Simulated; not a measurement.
# Gaps and forces of random alloy of the diamond Si-Ge line, x = 0.5 (64 atoms) up the ladder of functionals, part 2 of 4

What does exact exchange change in random alloy of the diamond Si-Ge line, x = 0.5 (64 atoms)?

Kohn-Sham DFT, PBE, PAW (set soft_2), plane waves.

The cell: 32 Ge and 32 Si. The host structure and its lattice constant were typed by rule, without a check against the phase diagram. Sampling is at Γ alone, for a cell whose shortest periodic width is 11 Å.

So far. Step 3 (Functional HSE06): Forces differ from the reference by 23 meV/Å r.m.s., 6.0 % of their size; the pressure by -2.1 GPa and the gap by +0.69 eV. It took 6.5 min and 26 cycles; the reference's time can't be set against it, since the two runs asked for unlike analyses.

## Step 4: Functional r2SCAN (500 eV)

The meta-GGA r2SCAN uses the kinetic energy density as well as the density and its gradient. Besides, the cutoff goes from 420 to 500 eV.

This step: Kohn-Sham DFT, r2SCAN, PAW (set soft_2), plane waves.

Contents of input.yaml:

```yaml
crystal:
  lattice:
    - [11.229, 0.0, 0.0]
    - [0.0, 11.229, 0.0]
    - [0.0, 0.0, 11.229]
  atoms:
    [... the 64 atom lines of step 2 ...]
kpoints:
  mp_grid: { grid: [1, 1, 1] }
hamiltonian:
  xc: r2scan
scf:
  occupations: { method: fixed }
output:
  forces: true
  stress: true
  populations: true
  dos:
    method: { smearing: { sigma: 0.08 } }
    de: 0.1
    projected: { site_lists: { Ge: [Ge], Si: [Si] } }
  eigenvalues: true
```

Launch:

```
$ dft run input.yaml --threads 4 --pin off --max-ram 15872MiB --backend cpu --events-out ev --progress --plain --runs-dir out
```

The program printed:

```text
[...]
Crystal: 64 atoms, lattice volume = 1415.870 Å³
Basis set: ecut = 500 eV, 36041 PW (Γ), exchange–correlation on 360×360×360 points (64 copies of the dense FFT grid, shifted against one another)
Bands: 352, of which v1, the nominal top of the filled ones, is band 288 counted from 1 (287 counted from 0)
Symmetry: 1 space group operations
[...]
k-points: 1
[...]
SCF iter   1: F=—  HF=-158133.612642 eV  |F-HF|=—  |Δ(HF+E_count)|=         —  Δρ=6.72e-3  dr2=5.37e-1  dr2_τ=2.51e-1  ethr=1.77e-3  ⟨swp⟩=5.0  Hψ=1132  notcnv=0  defer=59
[...]
SCF iter   7: F=—  HF=-158133.962005 eV  |F-HF|=—  |Δ(HF+E_count)|=   7.90e-7  Δρ=7.44e-6  dr2=7.32e-7  dr2_τ=1.19e-8  ethr=1.33e-9  ⟨swp⟩=2.0  Hψ=586  notcnv=0  defer=54
SCF iter   8: F=-158133.962004 eV  HF=-158133.962004 eV  |F-HF|=2.53e-9  |Δ(HF+E_count)|=   5.16e-7  Δρ=2.12e-6  dr2=6.49e-8  dr2_τ=1.04e-9  ethr=1.74e-11  ⟨swp⟩=14.0  Hψ=2095  notcnv=0
SCF 1 converged in 8 iterations: F = -158133.962004 eV  dr2 = 6.49e-8
[...]
SCF converged after 8 iterations
Free energy (F): -158133.962004 eV
[...]
Internal energy: -158133.962004 eV  (E = F + TS)
E sigma→0 (E₀):  -158133.962004 eV
Fermi energy:    7.002937 eV
[...]
Σ components = -158133.962004   (vs F -158133.962004, Δ=0.00e0)
--- Forces (eV/Å), atoms counted from 1 ---
  atom   1  Ge    -1.16837741     0.23393046    -0.05100774
  atom   2  Ge     0.30941518     0.03221732     0.69856402
  atom   3  Si    -0.90808256     0.32211370    -0.34497652
  atom   4  Ge     0.26116453    -0.35613652     0.30956699
[...]
atom  64  Ge     0.22988521    -0.33248624    -0.25227336
  max |Σ_I F_I| component: 6.93e-6 eV/Å
--- Stress (GPa, compression-positive) ---
       -2.248568       0.133851      -0.122669
        0.133851      -2.246588       0.100959
       -0.122669       0.100959      -2.247871
  P = ⅓ Tr σ = -2.2477 GPa (-22.477 kbar)
--- Band table (eV) ---
[...]
--- Löwdin populations: 64 sites ---
  site symbol       q [e]
     0     Ge     14.0170
     1     Ge     13.9926
     2     Si      3.9185
[...]
63     Ge     14.0458
  spilling = 0.003270 (of n_electrons = 576.000000)
```

Wall time 52 s (4 threads of Arm Neoverse V1, shared host); peak memory 4.1 GiB; 3.4 min of CPU time.

Forces differ from the reference by 29 meV/Å r.m.s., 7.6 % of their size; the pressure by -2.2 GPa and the gap by +0.26 eV. It took 52 s and 8 cycles; the reference's time can't be set against it, since the two runs asked for unlike analyses.

## Step 5: Functional LDA

LDA has no gradient correction and tends to overbind.

This step: Kohn-Sham DFT, LDA, PAW (set soft_2), plane waves.

input.yaml, as its differences from that of step 4:

```diff
@@ -10,3 +10,3 @@
 hamiltonian:
-  xc: r2scan
+  xc: lda
 scf:
```

The program printed:

```text
[...]
Crystal: 64 atoms, lattice volume = 1415.870 Å³
Basis set: ecut = 420 eV, 27633 PW (Γ)
Bands: 352, of which v1, the nominal top of the filled ones, is band 288 counted from 1 (287 counted from 0)
Symmetry: 1 space group operations
[...]
k-points: 1
[...]
SCF iter   1: F=—  HF=-154369.227982 eV  |F-HF|=—  |Δ(HF+E_count)|=         —  Δρ=3.79e-3  dr2=2.91e-1  ethr=1.77e-3  ⟨swp⟩=4.0  Hψ=1126  notcnv=0  defer=59
[...]
SCF iter   7: F=—  HF=-154369.103552 eV  |F-HF|=—  |Δ(HF+E_count)|=   5.36e-7  Δρ=7.04e-6  dr2=6.90e-7  ethr=4.70e-10  ⟨swp⟩=2.0  Hψ=586  notcnv=0  defer=54
SCF iter   8: F=-154369.103551 eV  HF=-154369.103551 eV  |F-HF|=5.01e-9  |Δ(HF+E_count)|=   5.16e-7  Δρ=1.50e-6  dr2=4.41e-8  ethr=1.74e-11  ⟨swp⟩=13.0  Hψ=1938  notcnv=0
SCF 1 converged in 8 iterations: F = -154369.103551 eV  dr2 = 4.41e-8
[...]
SCF converged after 8 iterations
Free energy (F): -154369.103551 eV
[...]
Internal energy: -154369.103551 eV  (E = F + TS)
E sigma→0 (E₀):  -154369.103551 eV
Fermi energy:    6.901560 eV
[...]
Σ components = -154369.103551   (vs F -154369.103551, Δ=0.00e0)
--- Forces (eV/Å), atoms counted from 1 ---
  atom   1  Ge    -1.06992196     0.22762719    -0.04101573
  atom   2  Ge     0.29748915     0.02660580     0.63889512
  atom   3  Si    -0.82528155     0.28990986    -0.32501642
  atom   4  Ge     0.24836592    -0.32537177     0.28612392
[...]
atom  64  Ge     0.20725309    -0.30195187    -0.23537050
  max |Σ_I F_I| component: 1.61e-5 eV/Å
--- Stress (GPa, compression-positive) ---
       -4.135158       0.126715      -0.108666
        0.126715      -4.136188       0.089080
       -0.108666       0.089080      -4.133813
  P = ⅓ Tr σ = -4.1351 GPa (-41.351 kbar)
--- Band table (eV) ---
[...]
--- Löwdin populations: 64 sites ---
  site symbol       q [e]
     0     Ge     14.0233
     1     Ge     13.9945
     2     Si      3.9201
[...]
63     Ge     14.0528
  spilling = 0.002881 (of n_electrons = 576.000000)
```

The job ended after 18 s (4 threads; peak memory 1.6 GiB; 70 s of CPU time).

Forces differ from the reference by 53 meV/Å r.m.s., 14 % of their size; the pressure by -4.1 GPa and the gap by -0.15 eV.

## Step 6: Functional HSE06, support functions

HSE06 mixes in a quarter of exact exchange at short range, which counters self-interaction, at a higher cost. Besides, the basis becomes support functions.

This step: Kohn-Sham DFT, HSE06, PAW (set soft_2), localised support functions (medium).

input.yaml, the sections that differ from step 5:

```yaml
hamiltonian:
  xc: hse06
scf:
  occupations: { method: fixed }
  eigensolver: { kind: { support_functions: { accuracy: medium } } }
  max_iter: 150
output:
  forces: true
  stress: true
  populations: true
  dos:
    method: { smearing: { sigma: 0.08 } }
    de: 0.1
    projected: { site_lists: { Ge: [Ge], Si: [Si] } }
# crystal, kpoints: as in step 5
```

The program printed:

```text
Warning: scf.eigensolver.kind.support_functions: disabling space-group detection — the functions' gradient is summed over unrotated k-points, so no spatial operation reduces the k-mesh or symmetrises the density; time reversal is kept, so that k and −k are solved as one point where they differ and the mesh holds both, and exact exchange and, on two spinor components, a DFT+U term hold to it where the run has them: [...]
settings of this run that can trade accuracy for cost: scf.eigensolver.kind.support_functions [...]
[...]
Crystal: 64 atoms, lattice volume = 1415.870 Å³
Basis set: ecut = 420 eV, 27633 PW (Γ), exchange–correlation on 160×160×160 points (8 copies of the dense FFT grid, shifted against one another)
Bands: 346, of which v1, the nominal top of the filled ones, is band 288 counted from 1 (287 counted from 0)
Symmetry: 1 space group operations
k-points: 1
[...]
Frozen-core exchange: fock
the exchange is summed on every point of a grid of 54 × 54 × 54, since by a count of pairs a coarse grid of it takes 1.94 times the work, which unasked may be 1.00. A run that takes a coarse grid, as one with more room, another radius or other atoms can, [...]
SCF iter   1: F=—  HF=-157814.343619 eV  |F-HF|=—  |Δ(HF+E_count)|=         —  Δρ=4.13e-2  dr2=1.94e1  ethr=1.00e-1
[...]
SCF iter  11: F=—  HF=-157819.885591 eV  |F-HF|=—  |Δ(HF+E_count)|=   5.89e-4  Δρ=6.90e-6  dr2=3.94e-7  ethr=2.89e-10  κ⁻¹=1.9e-7(r=8)
SCF iter  12: F=-157819.886058 eV  HF=-157819.886058 eV  |F-HF|=2.30e-8  |Δ(HF+E_count)|=   4.67e-4  Δρ=1.54e-6  dr2=5.93e-8  ethr=6.84e-11
No other occupation of the levels around the gap (1.157 eV) was tried. Of the excitations found among 13 occupied and 13 unoccupied levels over 3.12 eV the one that comes closest to being self-consistent, from an occupied level near Ge atom 1 (100 % of it band 287) into an unoccupied one near Ge atom 51 (100 % of it band 288), [...]
SCF 1 converged in 12 iterations: F = -157819.891454 eV  dr2 = 5.93e-8
[...]
output.dos: on the support functions the solved levels are converged up to 3.695 eV from the Fermi level, so that the curves end at 3.152 eV, below the run's highest bands: a larger scf.n_extra_bands or scf.max_iter (beside forces or a stress its default or more) can extend them
SCF converged after 12 iterations
[...]
Free energy (F): -157819.891454 eV
Frozen-core exchange: fock
[...]
Internal energy: -157819.891454 eV  (E = F + TS)
E sigma→0 (E₀):  -157819.891454 eV
Fermi energy:    6.783720 eV
[...]
Σ components = -157819.891454   (vs F -157819.891454, Δ=0.00e0)
--- Forces (eV/Å), atoms counted from 1 ---
  atom   1  Ge    -1.22127405     0.24006249    -0.05652255
  atom   2  Ge     0.31872185     0.03395453     0.73173550
  atom   3  Si    -0.95664127     0.33395042    -0.35377871
  atom   4  Ge     0.26456916    -0.36620824     0.31841425
[...]
atom  64  Ge     0.23471739    -0.34001487    -0.25792914
  max |Σ_I F_I| component: 1.20e-3 eV/Å
--- Stress (GPa, compression-positive) ---
       -2.067786       0.141649      -0.130183
        0.141649      -2.063697       0.110414
       -0.130183       0.110414      -2.067871
  P = ⅓ Tr σ = -2.0665 GPa (-20.665 kbar)
--- Band table (eV) ---
[...]
guard bands above this table: 22 of the run's 346 bands (output.publish_guard_bands: true publishes all)
--- Löwdin populations: 64 sites ---
  site symbol       q [e]
     0     Ge     14.0042
     1     Ge     13.9877
     2     Si      3.9326
[...]
63     Ge     14.0251
  spilling = 0.003227 (of n_electrons = 576.000000)
[...]
```

Run time: 18 min. Hardware: 4 threads; peak memory 11 GiB; 71 min of CPU time.

The program notes that the band table was not solved further than the SCF left it and it switched symmetry off.

Keys that differ from the reference: hamiltonian.xc = "hse06", support_functions.accuracy = "medium" and scf.max_iter = 150.

Forces differ from the reference by 23 meV/Å r.m.s., 6.0 % of their size; the pressure by -2.1 GPa and the gap by +0.69 eV. It took 18 min and 12 cycles; the reference's time can't be set against it, since the two runs asked for unlike analyses. The two runs also began from different starting densities, which bears on cycles and time. Against plane waves with the same functional the forces differ by 0.29 meV/Å r.m.s.

## Step 7: Functional PBE0

PBE0 mixes in a quarter of exact exchange at all ranges.

This step: Kohn-Sham DFT, PBE0, PAW (set soft_2), plane waves.

input.yaml, the sections that differ from step 6:

```yaml
hamiltonian:
  xc: pbe0
scf:
  occupations: { method: fixed }
output:
  forces: true
  stress: true
  populations: true
  dos:
    method: { smearing: { sigma: 0.08 } }
    de: 0.1
    projected: { site_lists: { Ge: [Ge], Si: [Si] } }
  eigenvalues: true
# crystal, kpoints: as in step 6
```

The program printed:

```text
[...]
Crystal: 64 atoms, lattice volume = 1415.870 Å³
Basis set: ecut = 420 eV, 27633 PW (Γ), exchange–correlation on 160×160×160 points (8 copies of the dense FFT grid, shifted against one another)
Bands: 352, of which v1, the nominal top of the filled ones, is band 288 counted from 1 (287 counted from 0)
Symmetry: 1 space group operations
[...]
k-points: 1
[...]
SCF iter   1: F=—  HF=-157775.546795 eV  |F-HF|=—  |Δ(HF+E_count)|=         —  Δρ=1.78e-3  dr2=6.30e-2  ethr=1.77e-3  ⟨swp⟩=14.0  Hψ=1662  notcnv=0
[...]
SCF iter   7: F=—  HF=-157775.547006 eV  |F-HF|=—  |Δ(HF+E_count)|=   1.57e-5  Δρ=2.83e-5  dr2=2.80e-5  ethr=9.52e-9  ⟨swp⟩=5.0  Hψ=910  notcnv=0
SCF iter   8: F=-157775.547009 eV  HF=-157775.547008 eV  |F-HF|=7.55e-7  |Δ(HF+E_count)|=   1.89e-6  Δρ=1.21e-5  dr2=1.95e-6  ethr=4.86e-9  ⟨swp⟩=4.0  Hψ=839  notcnv=0
SCF 1 stopped early in 8 iterations: F = -157775.547009 eV  dr2 = 1.95e-6
[...]
Frozen-core exchange: fock
SCF iter   1: F=—  HF=-157825.378942 eV  |F-HF|=—  |Δ(HF+E_count)|=         —  Δρ=8.51e-3  dr2=3.93e-1  ethr=3.39e-9  ⟨swp⟩=11.0  Hψ=2741  notcnv=0
[...]
SCF iter   7: F=—  HF=-157825.366227 eV  |F-HF|=—  |Δ(HF+E_count)|=   9.49e-3  Δρ=1.95e-4  dr2=1.27e-3  ethr=3.39e-9  ⟨swp⟩=7.0  Hψ=1644  notcnv=0
SCF iter   8: F=-157825.365912 eV  HF=-157825.365925 eV  |F-HF|=1.29e-5  |Δ(HF+E_count)|=   3.02e-4  Δρ=2.43e-5  dr2=5.56e-5  ethr=3.39e-9  ⟨swp⟩=5.0  Hψ=1365  notcnv=0
SCF 2 stopped early in 8 iterations: F = -157825.365912 eV  dr2 = 5.56e-5
[...]
hybrid outer 1: dexx = +3.237e-1 eV, tail = 7.98e-4 eV
Frozen-core exchange: fock
SCF iter   1: F=—  HF=-157825.371232 eV  |F-HF|=—  |Δ(HF+E_count)|=         —  Δρ=6.48e-5  dr2=5.74e-5  ethr=6.92e-7  ⟨swp⟩=4.0  Hψ=861  notcnv=0
[...]
SCF iter   7: F=—  HF=-157825.371265 eV  |F-HF|=—  |Δ(HF+E_count)|=   1.54e-7  Δρ=7.00e-7  dr2=1.57e-8  ethr=2.22e-12 (applied; sched 2.02e-12)  ⟨swp⟩=6.0  Hψ=1228  notcnv=0  defer=18
SCF iter   8: F=-157825.371265 eV  HF=-157825.371265 eV  |F-HF|=3.81e-9  |Δ(HF+E_count)|=   1.93e-8  Δρ=4.27e-7  dr2=5.34e-9  ethr=2.50e-12 (applied; sched 1.59e-12)  ⟨swp⟩=7.0  Hψ=930  notcnv=0  defer=18
SCF 3 converged in 8 iterations: F = -157825.371265 eV  dr2 = 5.34e-9
[...]
Frozen-core exchange: fock
SCF iter   1: F=—  HF=-157825.371267 eV  |F-HF|=—  |Δ(HF+E_count)|=         —  Δρ=8.60e-7  dr2=1.04e-8  ethr=1.96e-10  ⟨swp⟩=10.0  Hψ=960  notcnv=0
[...]
SCF iter   2: F=-157825.371267 eV  HF=-157825.371267 eV  |F-HF|=6.23e-9  |Δ(HF+E_count)|=   8.41e-9  Δρ=4.73e-7  dr2=7.72e-9  ethr=2.26e-12 (applied; sched 1.65e-12)  ⟨swp⟩=5.0  Hψ=1178  notcnv=0  defer=18
SCF 4 converged in 2 iterations: F = -157825.371267 eV  dr2 = 7.72e-9
[...]
Free energy (F): -157825.371267 eV
Frozen-core exchange: fock
[...]
Internal energy: -157825.371267 eV  (E = F + TS)
E sigma→0 (E₀):  -157825.371267 eV
Fermi energy:    6.439713 eV
[...]
Σ components = -157825.371267   (vs F -157825.371267, Δ=2.91e-11)
--- Forces (eV/Å), atoms counted from 1 ---
  atom   1  Ge    -1.22377448     0.24077898    -0.05733251
  atom   2  Ge     0.32232586     0.03142529     0.73377239
  atom   3  Si    -0.95810126     0.33689620    -0.35579257
  atom   4  Ge     0.26359798    -0.36607920     0.32295996
[...]
atom  64  Ge     0.23373823    -0.34007624    -0.25697097
  max |Σ_I F_I| component: 4.71e-5 eV/Å
--- Stress (GPa, compression-positive) ---
       -2.285194       0.141905      -0.130974
        0.141905      -2.280102       0.111185
       -0.130974       0.111185      -2.284522
  P = ⅓ Tr σ = -2.2833 GPa (-22.833 kbar)
--- Band table (eV) ---
[...]
--- Löwdin populations: 64 sites ---
  site symbol       q [e]
     0     Ge     14.0040
     1     Ge     13.9878
     2     Si      3.9328
[...]
63     Ge     14.0250
  spilling = 0.003223 (of n_electrons = 576.000000)
```

It took 6.7 min on 4 threads; peak memory 4 GiB; 26 min of CPU time.

Forces differ from the reference by 25 meV/Å r.m.s., 6.5 % of their size; the pressure by -2.3 GPa and the gap by +1.4 eV. It took 6.7 min and 26 cycles; the reference's time can't be set against it, since the two runs asked for unlike analyses.

## Step 8: Functional PBEsol

PBEsol restores the gradient expansion of exchange for slowly varying densities and usually gives shorter bonds in solids than PBE.

This step: Kohn-Sham DFT, PBEsol, PAW (set soft_2), plane waves.

input.yaml, as its differences from that of step 7:

```diff
@@ -10,3 +10,3 @@
 hamiltonian:
-  xc: pbe0
+  xc: pbesol
 scf:
```

The program printed:

```text
[...]
Crystal: 64 atoms, lattice volume = 1415.870 Å³
Basis set: ecut = 420 eV, 27633 PW (Γ), exchange–correlation on 160×160×160 points (8 copies of the dense FFT grid, shifted against one another)
Bands: 352, of which v1, the nominal top of the filled ones, is band 288 counted from 1 (287 counted from 0)
Symmetry: 1 space group operations
[...]
k-points: 1
[...]
SCF iter   1: F=—  HF=-155989.628232 eV  |F-HF|=—  |Δ(HF+E_count)|=         —  Δρ=1.43e-3  dr2=8.19e-2  ethr=1.77e-3  ⟨swp⟩=4.0  Hψ=1126  notcnv=0  defer=56
[...]
SCF iter   7: F=—  HF=-155989.587227 eV  |F-HF|=—  |Δ(HF+E_count)|=   2.54e-8  Δρ=4.62e-6  dr2=3.82e-7  ethr=2.99e-10  ⟨swp⟩=2.0  Hψ=586  notcnv=0  defer=54
SCF iter   8: F=-155989.587227 eV  HF=-155989.587227 eV  |F-HF|=1.87e-8  |Δ(HF+E_count)|=   5.19e-8  Δρ=1.16e-6  dr2=3.09e-8  ethr=1.74e-11  ⟨swp⟩=14.0  Hψ=1695  notcnv=0
SCF 1 converged in 8 iterations: F = -155989.587227 eV  dr2 = 3.09e-8
[...]
SCF converged after 8 iterations
Free energy (F): -155989.587227 eV
[...]
Internal energy: -155989.587227 eV  (E = F + TS)
E sigma→0 (E₀):  -155989.587227 eV
Fermi energy:    7.056373 eV
[...]
Σ components = -155989.587227   (vs F -155989.587227, Δ=0.00e0)
--- Forces (eV/Å), atoms counted from 1 ---
  atom   1  Ge    -1.12570927     0.22885772    -0.04483110
  atom   2  Ge     0.29469516     0.03974320     0.66731716
  atom   3  Si    -0.86754178     0.29458325    -0.33072547
  atom   4  Ge     0.25455540    -0.34044548     0.28051469
[...]
atom  64  Ge     0.21796749    -0.31298118    -0.24390723
  max |Σ_I F_I| component: 1.04e-5 eV/Å
--- Stress (GPa, compression-positive) ---
       -2.384934       0.135438      -0.120750
        0.135438      -2.385104       0.101505
       -0.120750       0.101505      -2.384664
  P = ⅓ Tr σ = -2.3849 GPa (-23.849 kbar)
--- Band table (eV) ---
[...]
--- Löwdin populations: 64 sites ---
  site symbol       q [e]
     0     Ge     14.0171
     1     Ge     13.9916
     2     Si      3.9262
[...]
63     Ge     14.0437
  spilling = 0.002877 (of n_electrons = 576.000000)
```

It took 18 s on 4 threads; peak memory 1.7 GiB.

Forces differ from the reference by 34 meV/Å r.m.s., 8.7 % of their size; the pressure by -2.4 GPa and the gap by -0.086 eV.

(Part 2 of 4 ends here.)

[Logs are printed without paths, hosts, clocks, repeated set-up lines and the standing remarks that a program may print on its own settings, such as how far it seeks lower states.]

[Hosts, paths, dates, database ids (printed as entryN), source tags and the programs' standing remarks are cut or masked in the printed files.]
